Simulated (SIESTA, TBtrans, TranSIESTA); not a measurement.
# Green-function transport: C8 chain between two Si chains, part 2 of 4

Aim: the current through C8 chain between two Si chains as the bias grows, with the potential solved under bias. The current runs along the third cell vector; the first and last atoms are layers of the leads.

SIESTA 5.4.2, TranSIESTA 5.4.2 and TBtrans 5.4.2; PBE, numerical atomic orbitals (SZP), PseudoDojo norm-conserving files converted to PSML; Green functions with half-infinite leads (the session's first sound run).

So far. Step 2 (The electrode): SIESTA lists orbital radii in bohr. The longest on the lead's atoms, 6.84 bohr, is 3.62 Å, so two such orbitals overlap up to 7.24 Å; the nearest atoms of layers two apart are 11.00 Å apart. The projectors of the pseudopotentials let the Hamiltonian reach a little farther than the overlap. Step 3 (Self-consistent junction, 0 V): The open region is not held to a fixed charge; it ends 0.0082 electron over neutrality, which is small.

### 4. Transmission at zero bias

This step: PBE, numerical atomic orbitals (SZP), PseudoDojo norm-conserving files converted to PSML; open system by non-equilibrium Green functions (TBtrans 5.4.2).

With the Hamiltonian fixed, the transmission follows on an energy grid along the real axis; no further self-consistency is needed.

The input, TBT.fdf:

```
TS.Voltage 0 eV
%block TBT.k
  1 0 0 0.0
  0 1 0 0.0
  0 0 1 0.0
%endblock TBT.k
%block TBT.Contour.line
  from -2.0125 eV to 2.0125 eV
  delta 0.025 eV
  method mid-rule
%endblock TBT.Contour.line
TBT.T.Bulk true
TBT.DOS.Gf true
TBT.T.Eig 3
TBT.Elecs.Eta 0.0001 eV
TBT.DOS.A true
TBT.Current.Orb true
%include DEV.fdf
```

The run is started by

```sh
> OMP_NUM_THREADS=1 mpirun -n 2 tbtrans TBT.fdf > main.tbt0.out
```

What it wrote:

```text
[set-up: chosen lines alone; mixer, timer, moment and ruler lines and repeats of a warning are left out throughout]
                           *  WELCOME TO TBtrans  *
reinit: Reading from file TBT.fdf
reinit: System Label: DEV
tbt: Number of transport k-points = 1
tbt: Electronic temperature (reference)             =  300.0000 K
tbt: No applied bias
tbt:           >> Electrodes <<
tbt: >> Left
tbt:   Chemical shift                               =    0.000000 eV
tbt:   Electronic temperature                       =  300.000000 K
tbt:   Electrode self-energy imaginary Eta          =  0.1000E-03 eV
tbt: >> Right
tbt:   Chemical shift                               =    0.000000 eV
tbt:   Electronic temperature                       =  300.000000 K
tbt:   Electrode self-energy imaginary Eta          =  0.1000E-03 eV
ts:              >> TBtrans contour <<
 Left principal cell is perfect!
 Right principal cell is perfect!
Region (12): [A]-device
  [ 5 -- 16 ]
  [ 1 -- 4 ]
  [ 5 -- 8 ]
  [ 17 -- 20 ]
  [ 13 -- 16 ]
Region (4): [TRI] device region
tbt: [memory] sum of electrode and sparse: 661.945 kB
tbt: Estimated file size of DEV.TBT.nc: 4.746 MB
[...]
Currents (ensure entire Fermi function window):
Left -> Right, V [V] / I [A]:  0.00000     V /  0.00000     A
Left -> Right, V [V] / P [W]:  0.00000     V /  0.00000     W
```

Run time: 1.2 s. Hardware: 2 MPI ranks of Arm Neoverse V1, shared host; peak memory 0.18 GiB.

This step gave:

```yaml
transmission_at_the_fermi_level: 1.426
open_channels_of_the_lead: 2.999
conductance: 1.425 G₀
thermopower: -4.651 μV/K
```

One spin; set to 0 where a lead has no channel. Transmission against energy, zero at the Fermi level:

energy (eV), transmission and a bar:
```
   -2.000       0.00 
   -1.800       0.00 
   -1.600       0.00 
   -1.400       0.00 
   -1.200       0.09 #
   -1.000       0.29 ####
   -0.800       0.52 ########
   -0.600       0.77 ############
   -0.400       1.01 ###############
   -0.200       1.23 ##################
    0.000       1.43 #####################
    0.200       1.60 ########################
    0.400       1.74 ##########################
    0.600       1.86 ############################
    0.800       1.94 #############################
    1.000       1.99 ##############################
    1.200       2.00 ##############################
    1.400       1.99 ##############################
    1.600       1.98 ##############################
    1.800       1.97 ##############################
    2.000       1.97 ##############################
```

Mulliken DOS an atom, one spin over height of the atomic layer and energy from the Fermi level.

log10 of the mean of each cell in states/eV. Values, 12 rows by 12 columns:
```
-0.6 -0.5 -1.0 -1.0 -1.1 -1.0 -1.0 -1.1 -1.0 -1.0 -0.5 -0.6
-0.5 -0.5 -0.9 -1.0 -1.0 -1.0 -1.0 -1.0 -1.0 -0.9 -0.5 -0.5
-0.5 -0.5 -0.9 -1.0 -1.0 -1.0 -1.0 -1.0 -1.0 -0.9 -0.5 -0.5
-0.5 -0.5 -0.9 -1.0 -1.0 -1.0 -1.0 -1.0 -1.0 -0.9 -0.5 -0.5
-0.5 -0.4 -0.9 -0.9 -1.0 -1.0 -1.0 -1.0 -0.9 -0.9 -0.4 -0.5
-0.5 -0.3 -1.0 -0.9 -1.0 -1.0 -1.0 -1.0 -0.9 -1.0 -0.3 -0.5
-0.4 -0.2 -1.0 -0.9 -1.1 -1.0 -1.0 -1.1 -0.9 -1.0 -0.2 -0.4
-0.2 -0.2 -1.1 -0.9 -1.2 -1.1 -1.1 -1.2 -0.9 -1.1 -0.2 -0.2
 0.0 -0.3 -1.3 -1.1 -1.4 -1.2 -1.2 -1.4 -1.1 -1.3 -0.3  0.0
-0.3 -0.7 -1.7 -1.5 -1.7 -1.6 -1.6 -1.7 -1.5 -1.7 -0.7 -0.3
-4.3 -4.8 -5.2 -5.5 -5.2 -5.3 -5.3 -5.2 -5.5 -5.2 -4.8 -4.3
-4.8 -4.6 -4.4 -5.3 -4.4 -4.6 -4.6 -4.4 -5.3 -4.4 -4.6 -4.8
```
Columns: height of the atomic layer (Å) from 9.9 to 26.6 (not evenly spaced); rows upwards: energy from the Fermi level (eV) from -2 to 2.

One spin. The open channels of the lead by energy, zero at the Fermi level:

```tsv
energy (eV)	open channels of the lead
-1.400	4.0e-8
-1.200	2.00
-1.000	3.00
-0.800	3.00
-0.600	3.00
-0.400	3.00
-0.200	3.00
0.000	3.00
0.200	3.00
0.400	3.00
0.600	3.00
0.800	3.00
1.000	3.00
1.200	3.00
1.400	3.00
1.600	3.00
1.800	3.00
2.000	3.00
```

One spin; device region. The density of states, device by energy, zero at the Fermi level; read off at these points:

energy (eV), density of states, device (states/eV) and a bar:
```
    -2.00       0.00 
    -1.90       0.00 
    -1.80       0.00 
    -1.70       0.00 
    -1.60       0.00 
    -1.50       0.00 
    -1.40       0.00 
    -1.30       0.25 ##
    -1.20       1.76 ###############
    -1.10       2.37 ####################
    -1.00       3.03 ##########################
    -0.90       3.35 #############################
    -0.80       3.48 ##############################
    -0.72       3.50 ##############################
    -0.70       3.50 ##############################
    -0.60       3.43 #############################
    -0.50       3.30 ############################
    -0.40       3.15 ###########################
    -0.30       2.99 ##########################
    -0.20       2.84 ########################
    -0.10       2.71 #######################
     0.00       2.60 ######################
     0.10       2.51 #####################
     0.20       2.44 #####################
     0.30       2.39 ####################
     0.40       2.36 ####################
     0.50       2.33 ####################
     0.60       2.31 ####################
     0.70       2.29 ####################
     0.80       2.27 ###################
     0.90       2.24 ###################
     1.00       2.20 ###################
     1.10       2.17 ###################
     1.20       2.12 ##################
     1.30       2.08 ##################
     1.40       2.04 #################
     1.50       2.00 #################
     1.60       1.96 #################
     1.70       1.93 #################
     1.80       1.91 ################
     1.90       1.89 ################
     2.00       1.87 ################
```

Eigenchannel transmission, channel 1 = channel 2 against energy, zero at the Fermi level:

```tsv
energy (eV)	eigenchannel transmission, channel 1 = channel 2
-1.400	4.6e-10
-1.300	8.4e-4
-1.200	0.0458
-1.100	0.0935
-1.000	0.145
-0.900	0.201
-0.800	0.261
-0.700	0.323
-0.600	0.385
-0.500	0.447
-0.400	0.507
-0.300	0.563
-0.200	0.616
-0.100	0.666
0.000	0.713
0.100	0.757
0.200	0.798
0.300	0.836
0.400	0.871
0.500	0.902
0.600	0.929
0.700	0.952
0.800	0.971
0.900	0.984
1.000	0.993
1.100	0.998
1.200	1.000
1.300	0.999
1.400	0.997
1.500	0.993
1.600	0.990
1.700	0.987
1.800	0.985
1.900	0.985
2.000	0.985
```

The conductance is 1.43 G0. The largest eigenchannels at the Fermi level pass 0.71 and 0.71. By hand: With G0 = 2e²/h = 77.48 µS, G = 1.43 × 77.48 µS = 110 µS, a resistance of 9.05 kΩ. Mott's formula S = −(π²k²T/3e) d ln T/dE has the factor 7.33 µV/K × eV at 300 K; T(−0.05 eV) = 1.380 and T(+0.05 eV) = 1.471 give a slope of 0.635 per eV and S ≈ -4.65 µV/K, against -4.65 from the full integral. The shot noise follows from the channels: F = ΣT(1 − T)/ΣT = 0.409 / 1.43 = 0.29.

### 5. Self-consistent junction under bias, bias 0.3 V

This step: PBE, numerical atomic orbitals (SZP), PseudoDojo norm-conserving files converted to PSML; open system by non-equilibrium Green functions (TranSIESTA 5.4.2).

The lower lead's level is set to +0.15 eV and the upper one's to -0.15 eV. The run starts from the density of the voltage before, since a large jump in bias often fails to converge.

The input, DEV.fdf:

```
SystemLabel DEV
NumberOfAtoms 20
NumberOfSpecies 2
%block ChemicalSpeciesLabel
  1 14 Si
  2 6 C
%endblock ChemicalSpeciesLabel
LatticeConstant 1.0 Ang
%block LatticeVectors
  9.000000 0.000000 0.000000
  0.000000 9.000000 0.000000
  0.000000 0.000000 36.503000
%endblock LatticeVectors
AtomicCoordinatesFormat Ang
%block AtomicCoordinatesAndAtomicSpecies
  4.500000 4.500000 1.100000 1
  4.500000 4.500000 3.300000 1
  4.500000 4.500000 5.500000 1
  4.500000 4.500000 7.700000 1
  4.500000 4.500000 9.900000 1
  4.500000 4.500000 12.100000 1
  4.500000 4.500000 13.781500 2
  4.500000 4.500000 15.011500 2
  4.500000 4.500000 16.351500 2
  4.500000 4.500000 17.581500 2
  4.500000 4.500000 18.921500 2
  4.500000 4.500000 20.151500 2
  4.500000 4.500000 21.491500 2
  4.500000 4.500000 22.721500 2
  4.500000 4.500000 24.403000 1
  4.500000 4.500000 26.603000 1
  4.500000 4.500000 28.803000 1
  4.500000 4.500000 31.003000 1
  4.500000 4.500000 33.203000 1
  4.500000 4.500000 35.403000 1
%endblock AtomicCoordinatesAndAtomicSpecies
XC.Functional GGA
XC.Authors PBE
PAO.BasisSize SZP
PAO.EnergyShift 0.01 Ry
PAO.SplitNorm 0.15
Mesh.Cutoff 250 Ry
ElectronicTemperature 300 K
Spin non-polarized
MaxSCFIterations 120
SCF.MustConverge true
SCF.DM.Tolerance 0.002
SCF.H.Tolerance 0.03 eV
TS.SCF.DM.Tolerance 0.0001
TS.SCF.H.Tolerance 3.675e-04 Ry
SCF.Mixer.Method Pulay
SCF.Mixer.Weight 0.1
SCF.Mixer.History 4
WriteMullikenPop 1
%block kgrid.MonkhorstPack
  1 0 0 0.0
  0 1 0 0.0
  0 0 5 0.0
%endblock kgrid.MonkhorstPack
%block TS.Elecs
  Left
  Right
%endblock TS.Elecs
%block TS.Elec.Left
  HS ELEC.TSHS
  DM-init bulk
  chemical-potential Left
  semi-inf-direction -A3
  electrode-position 1
  bulk true
  Eta 0.0001 eV
  Out-of-core true
  tbt.Out-of-core false
%endblock TS.Elec.Left
%block TS.Elec.Right
  HS ELEC.TSHS
  DM-init bulk
  chemical-potential Right
  semi-inf-direction +A3
  electrode-position end -1
  bulk true
  Eta 0.0001 eV
  Out-of-core true
  tbt.Out-of-core false
%endblock TS.Elec.Right
%block TS.ChemPots
  Left
  Right
%endblock TS.ChemPots
%block TS.ChemPot.Left
  mu V/2
  contour.eq
    begin
      C-Left
      T-Left
    end
%endblock TS.ChemPot.Left
%block TS.Contour.C-Left
  part circle
  from -30.0 eV + V/2 to -10 kT + V/2
  points 25
  method g-legendre
%endblock TS.Contour.C-Left
%block TS.Contour.T-Left
  part tail
  from prev to inf
  points 10
  method g-fermi
%endblock TS.Contour.T-Left
%block TS.ChemPot.Right
  mu -V/2
  contour.eq
    begin
      C-Right
      T-Right
    end
%endblock TS.ChemPot.Right
%block TS.Contour.C-Right
  part circle
  from -30.0 eV - V/2 to -10 kT - V/2
  points 25
  method g-legendre
%endblock TS.Contour.C-Right
%block TS.Contour.T-Right
  part tail
  from prev to inf
  points 10
  method g-fermi
%endblock TS.Contour.T-Right
TS.Elecs.Neglect.Principal true
TS.Contours.Eq.Pole 2.5 eV
%block TS.Contours.nEq
  neq
%endblock TS.Contours.nEq
%block TS.Contour.nEq.neq
  part line
  from -|V|/2 - 5 kT to |V|/2 + 5 kT
  delta 0.02 eV
  method mid-rule
%endblock TS.Contour.nEq.neq
SaveElectrostaticPotential true
DM.UseSaveDM true
SolutionMethod transiesta
TS.Voltage 0.3 eV
TS.SCF.dQ.Converge false
TS.Contours.nEq.Eta 0.005 eV
```

The run is started by

```sh
> OMP_NUM_THREADS=1 mpirun -n 2 siesta DEV.fdf > main.scf0.3.out
```

What it wrote:

```text
[set-up: chosen lines alone; mixer, timer, moment and ruler lines and repeats of a warning are left out throughout]
                           *  WELCOME TO SIESTA  *
reinit: Reading from file DEV.fdf
reinit: System Label: DEV
# WARNING: This information might be incomplete!
siesta: System type = chain
initatomlists: Number of atoms, orbitals, and projectors:     20   180   280
redata: Spin configuration                          = none
redata: Mesh Cutoff                                 =   250.0000 Ry
redata: Max. number of SCF Iter                     =      120
Total number of electrons:    80.000000
siesta: k-grid: Number of k-points = 3
ts: Voltage                                         =    0.3000 Volts
ts: Electronic temperature                          =  300.000000 K
ts: Solution method                                 =    BTD
ts:           >> Electrodes <<
ts: >> Left
ts:   Semi-infinite direction for electrode         = negative wrt. E3
ts:   Chemical shift                                =    0.150000 eV
ts:   Electronic temperature                        =  300.000000 K
ts:   Bulk H, S in electrode region                 =    T
ts: >> Right
ts:   Semi-infinite direction for electrode         = positive wrt. E3
ts:   Chemical shift                                =   -0.150000 eV
ts:   Electronic temperature                        =  300.000000 K
ts:   Bulk H, S in electrode region                 =    T
ts:            >> Residual contour <<
ts:    Number of poles                              =   16
ts:    Number of poles                              =   16
ts:          >> Equilibrium contour <<
ts:         >> non-Equilibrium contour <<
 Left principal cell is perfect!
 Right principal cell is perfect!
Attempting to read DM, EDM from TSDE file... Succeeded...
                     *  WELCOME TO TRANSIESTA  *
InitMesh: MESH = 90 x 90 x 360 = 2916000
InitMesh: Mesh cutoff (required, used) =   250.000   268.813 Ry
[...]
transiesta: Charge distribution, target =     80.00000
Total charge                  [Q]  :     80.00839
Device                        [D]  :     46.82528
Left                          [E1] :    14.79463
Left                 / device [C1] :     1.19424
Right                         [E2] :    14.79463
Right                / device [C2] :     1.19424
Other                         [O]  :      1.20537
Excess charge                [dQ]  :  8.39425E-03
ts-q:         D        E1        C1        E2        C2         dQ
ts-q:    46.808    14.795     1.184    14.795     1.206 -0.822E-02
[...]
iscf     Eharris(eV)        E_KS(eV)     FreeEng(eV)     dDmax    Ef(eV) dHmax(eV)
ts-scf:    1    -3050.987297    -3051.171705    -3051.171705  0.024258 -5.393529  0.553168
ts-q:    46.849    14.795     1.182    14.795     1.206  0.313E-01
ts-scf:    2    -3051.540610    -3051.393625    -3051.393625  0.017590 -5.393529  0.698487
ts-q:    46.825    14.795     1.185    14.795     1.203  0.742E-02
ts-scf:    3    -3051.136610    -3051.278629    -3051.278629  0.007564 -5.393529  0.040980
ts-q:    46.827    14.795     1.185    14.795     1.203  0.909E-02
ts-scf:    4    -3051.295471    -3051.287274    -3051.287274  0.001471 -5.393529  0.027616
ts-q:    46.824    14.795     1.184    14.795     1.203  0.608E-02
ts-scf:    5    -3051.253100    -3051.269848    -3051.269848  0.000690 -5.393529  0.023922
ts-q:    46.826    14.795     1.184    14.795     1.203  0.766E-02
ts-scf:    6    -3051.289279    -3051.279796    -3051.279796  0.001071 -5.393529  0.013497
ts-q:    46.825    14.795     1.183    14.795     1.204  0.740E-02
ts-scf:    7    -3051.278460    -3051.279074    -3051.279074  0.000362 -5.393529  0.006365
ts-q:    46.825    14.795     1.183    14.795     1.204  0.730E-02
ts-scf:    8    -3051.278969    -3051.279030    -3051.279030  0.000233 -5.393529  0.006613
ts-q:    46.826    14.795     1.183    14.795     1.204  0.756E-02
ts-scf:    9    -3051.282478    -3051.280770    -3051.280770  0.000083 -5.393529  0.003265
SCF Convergence by DM+H criterion
max |DM_out - DM_in|         :     0.0000825409
max |H_out - H_in|      (eV) :     0.0032647375
     Q(TS) - Q(dev)          :     0.0075573419
SCF cycle converged after 9 iterations
[...]
siesta: E_KS(eV) =            -2637.2643
[...]
Max    5.971644    constrained
[...]
Max    5.971644    constrained
[...]
transiesta: Charge distribution, target =     80.00000
Total charge                  [Q]  :     80.00756
Device                        [D]  :     46.82554
Left                          [E1] :    14.79463
Left                 / device [C1] :     1.18325
Right                         [E2] :    14.79463
Right                / device [C2] :     1.20414
Other                         [O]  :      1.20537
Excess charge                [dQ]  :  7.55734E-03
[...]
siesta: Final energy (eV):
siesta:  Band Struct. =    -901.259353
siesta:       Kinetic =    1250.960036
siesta:       Hartree =    2891.349838
siesta:         Edftu =       0.000000
siesta:       Eso     =       0.000000
siesta:    Ext. field =       0.000000
siesta:         Exch. =    -822.631263
siesta:         Corr. =     -90.514148
siesta:     Bulk bias =       0.000000
siesta:   Exch.-corr. =    -913.145412
siesta:  Ion-electron =   -6973.747655
siesta:       Ion-ion =    1107.318860
siesta:       Ekinion =       0.000000
siesta: D3 dispersion =       0.000000
siesta:         Total =   -2637.264333
ts:         E-dN  =      -0.099013
ts:     Band Stru =    -610.315480
ts:       Kinetic =     966.382953
ts:      Ion-elec =   -7103.187008
ts:         Total =   -3051.280770
siesta:         Fermi =      -5.393529
siesta: Atomic forces (eV/Ang):
siesta:      1    0.000000   -0.000000   -0.125118
siesta:      2   -0.000000   -0.000000    0.012452
siesta:      3    0.000000    0.000000    0.028471
siesta:      4   -0.000000    0.000000   -0.071080
siesta:      5   -0.000000   -0.000000    0.909207
siesta:      6   -0.000000   -0.000000   -2.980409
siesta:      7    0.000000    0.000000   -4.119560
siesta:      8   -0.000000    0.000000    5.971644
siesta:      9   -0.000000    0.000000   -5.170593
siesta:     10    0.000000    0.000000    5.306194
siesta:     11   -0.000000    0.000000   -5.301984
siesta:     12    0.000000    0.000000    5.164277
siesta:     13    0.000000    0.000000   -5.952093
siesta:     14   -0.000000    0.000000    4.258032
siesta:     15    0.000000   -0.000000    3.080068
siesta:     16    0.000000   -0.000000   -1.058183
siesta:     17    0.000000   -0.000000    0.094692
siesta:     18   -0.000000    0.000000   -0.000126
siesta:     19    0.000000   -0.000000    0.011180
siesta:     20   -0.000000   -0.000000   -0.128930
siesta: ----------------------------------------
siesta:    Tot    0.000000    0.000000   -0.071860
[...]
WARNING: BASIS_ENTHALPY and BASIS_HARRIS_ENTHALPY files are deprecated. They will be removed in future releases.
[...]
Mulliken Atomic Populations:
Atom #   charge [q] valence [e]  Species
     1     0.000000    4.000000  Si
     2     0.000001    3.999999  Si
     3    -0.001232    4.001232  Si
     4     0.012290    3.987710  Si
     5     0.002534    3.997466  Si
     6     0.454349    3.545651  Si
     7    -0.373858    4.373858  C
     8    -0.052541    4.052541  C
     9    -0.026783    4.026783  C
    10    -0.019438    4.019438  C
    11    -0.017486    4.017486  C
    12    -0.028961    4.028961  C
    13    -0.050604    4.050604  C
    14    -0.377168    4.377168  C
    15     0.463164    3.536836  Si
    16     0.007561    3.992439  Si
    17     0.001329    3.998671  Si
    18    -0.000716    4.000716  Si
    19     0.000001    3.999999  Si
    20    -0.000000    4.000000  Si
--------------------
 Total    -0.007557
[...]
dhscf: Vacuum level (max, mean) =    1.070734    0.348698 eV
[...]
Job completed
Job completed
```

It took 19 s on 2 MPI ranks; peak memory 0.75 GiB.

This step gave:

- excess charge of the open region: 0.00756 e

The potential energy less that at 0 V, bias 0.3 V oscillates, so the rows of the table below give means over windows of 2 Å about each position, cut where the curve ends. Its maxima inside the range that stand out by 2 % of the span (Å: eV): 12.0: 0.107, 14.8: 0.0430, 17.4: 0.0193, 20.1: -0.00327, 22.5: -0.0306, 26.0: -0.0593. Its minima: 10.7: 0.0567, 14.0: 0.0288, 16.4: 7.6e-4, 19.0: -0.0225, 21.6: -0.0477, 24.4: -0.115.

Electrostatic, mean over the points within 1.5 Å of the atoms' projections. Potential energy less that at 0 V, bias 0.3 V against z; means over each step:

z (Å), potential energy less that at 0 V, bias 0.3 V (eV) and a bar from the least value:
```
        0      0.146 ##############################
        2      0.134 #############################
        4      0.119 ###########################
        6      0.110 ##########################
        8      0.099 #########################
       10      0.066 ######################
       12      0.087 ########################
       14      0.040 ###################
       16      0.015 #################
       18      0.002 ###############
       20     -0.014 #############
       22     -0.040 ###########
       24     -0.089 ######
       26     -0.069 ########
       28     -0.091 #####
       30     -0.112 ###
       32     -0.117 ###
       34     -0.131 #
       36     -0.144
```

The open region is not held to a fixed charge; it ends 0.0076 electron over neutrality, which is small. Over a third of the bias falls in the electrode layers or within 2 Å of them; a longer scattering region was not tried.

(Continued in part 3 of 4.)

[Logs are printed without paths, hosts, clocks, repeated set-up lines and the standing remarks that a program may print on its own settings, such as how far it seeks lower states.]

[Hosts, paths, dates, database ids (printed as entryN), source tags and the programs' standing remarks are cut or masked in the printed files.]

[The hand estimate by Mott's formula is printed only where it lies within 25 % of the full integral.]
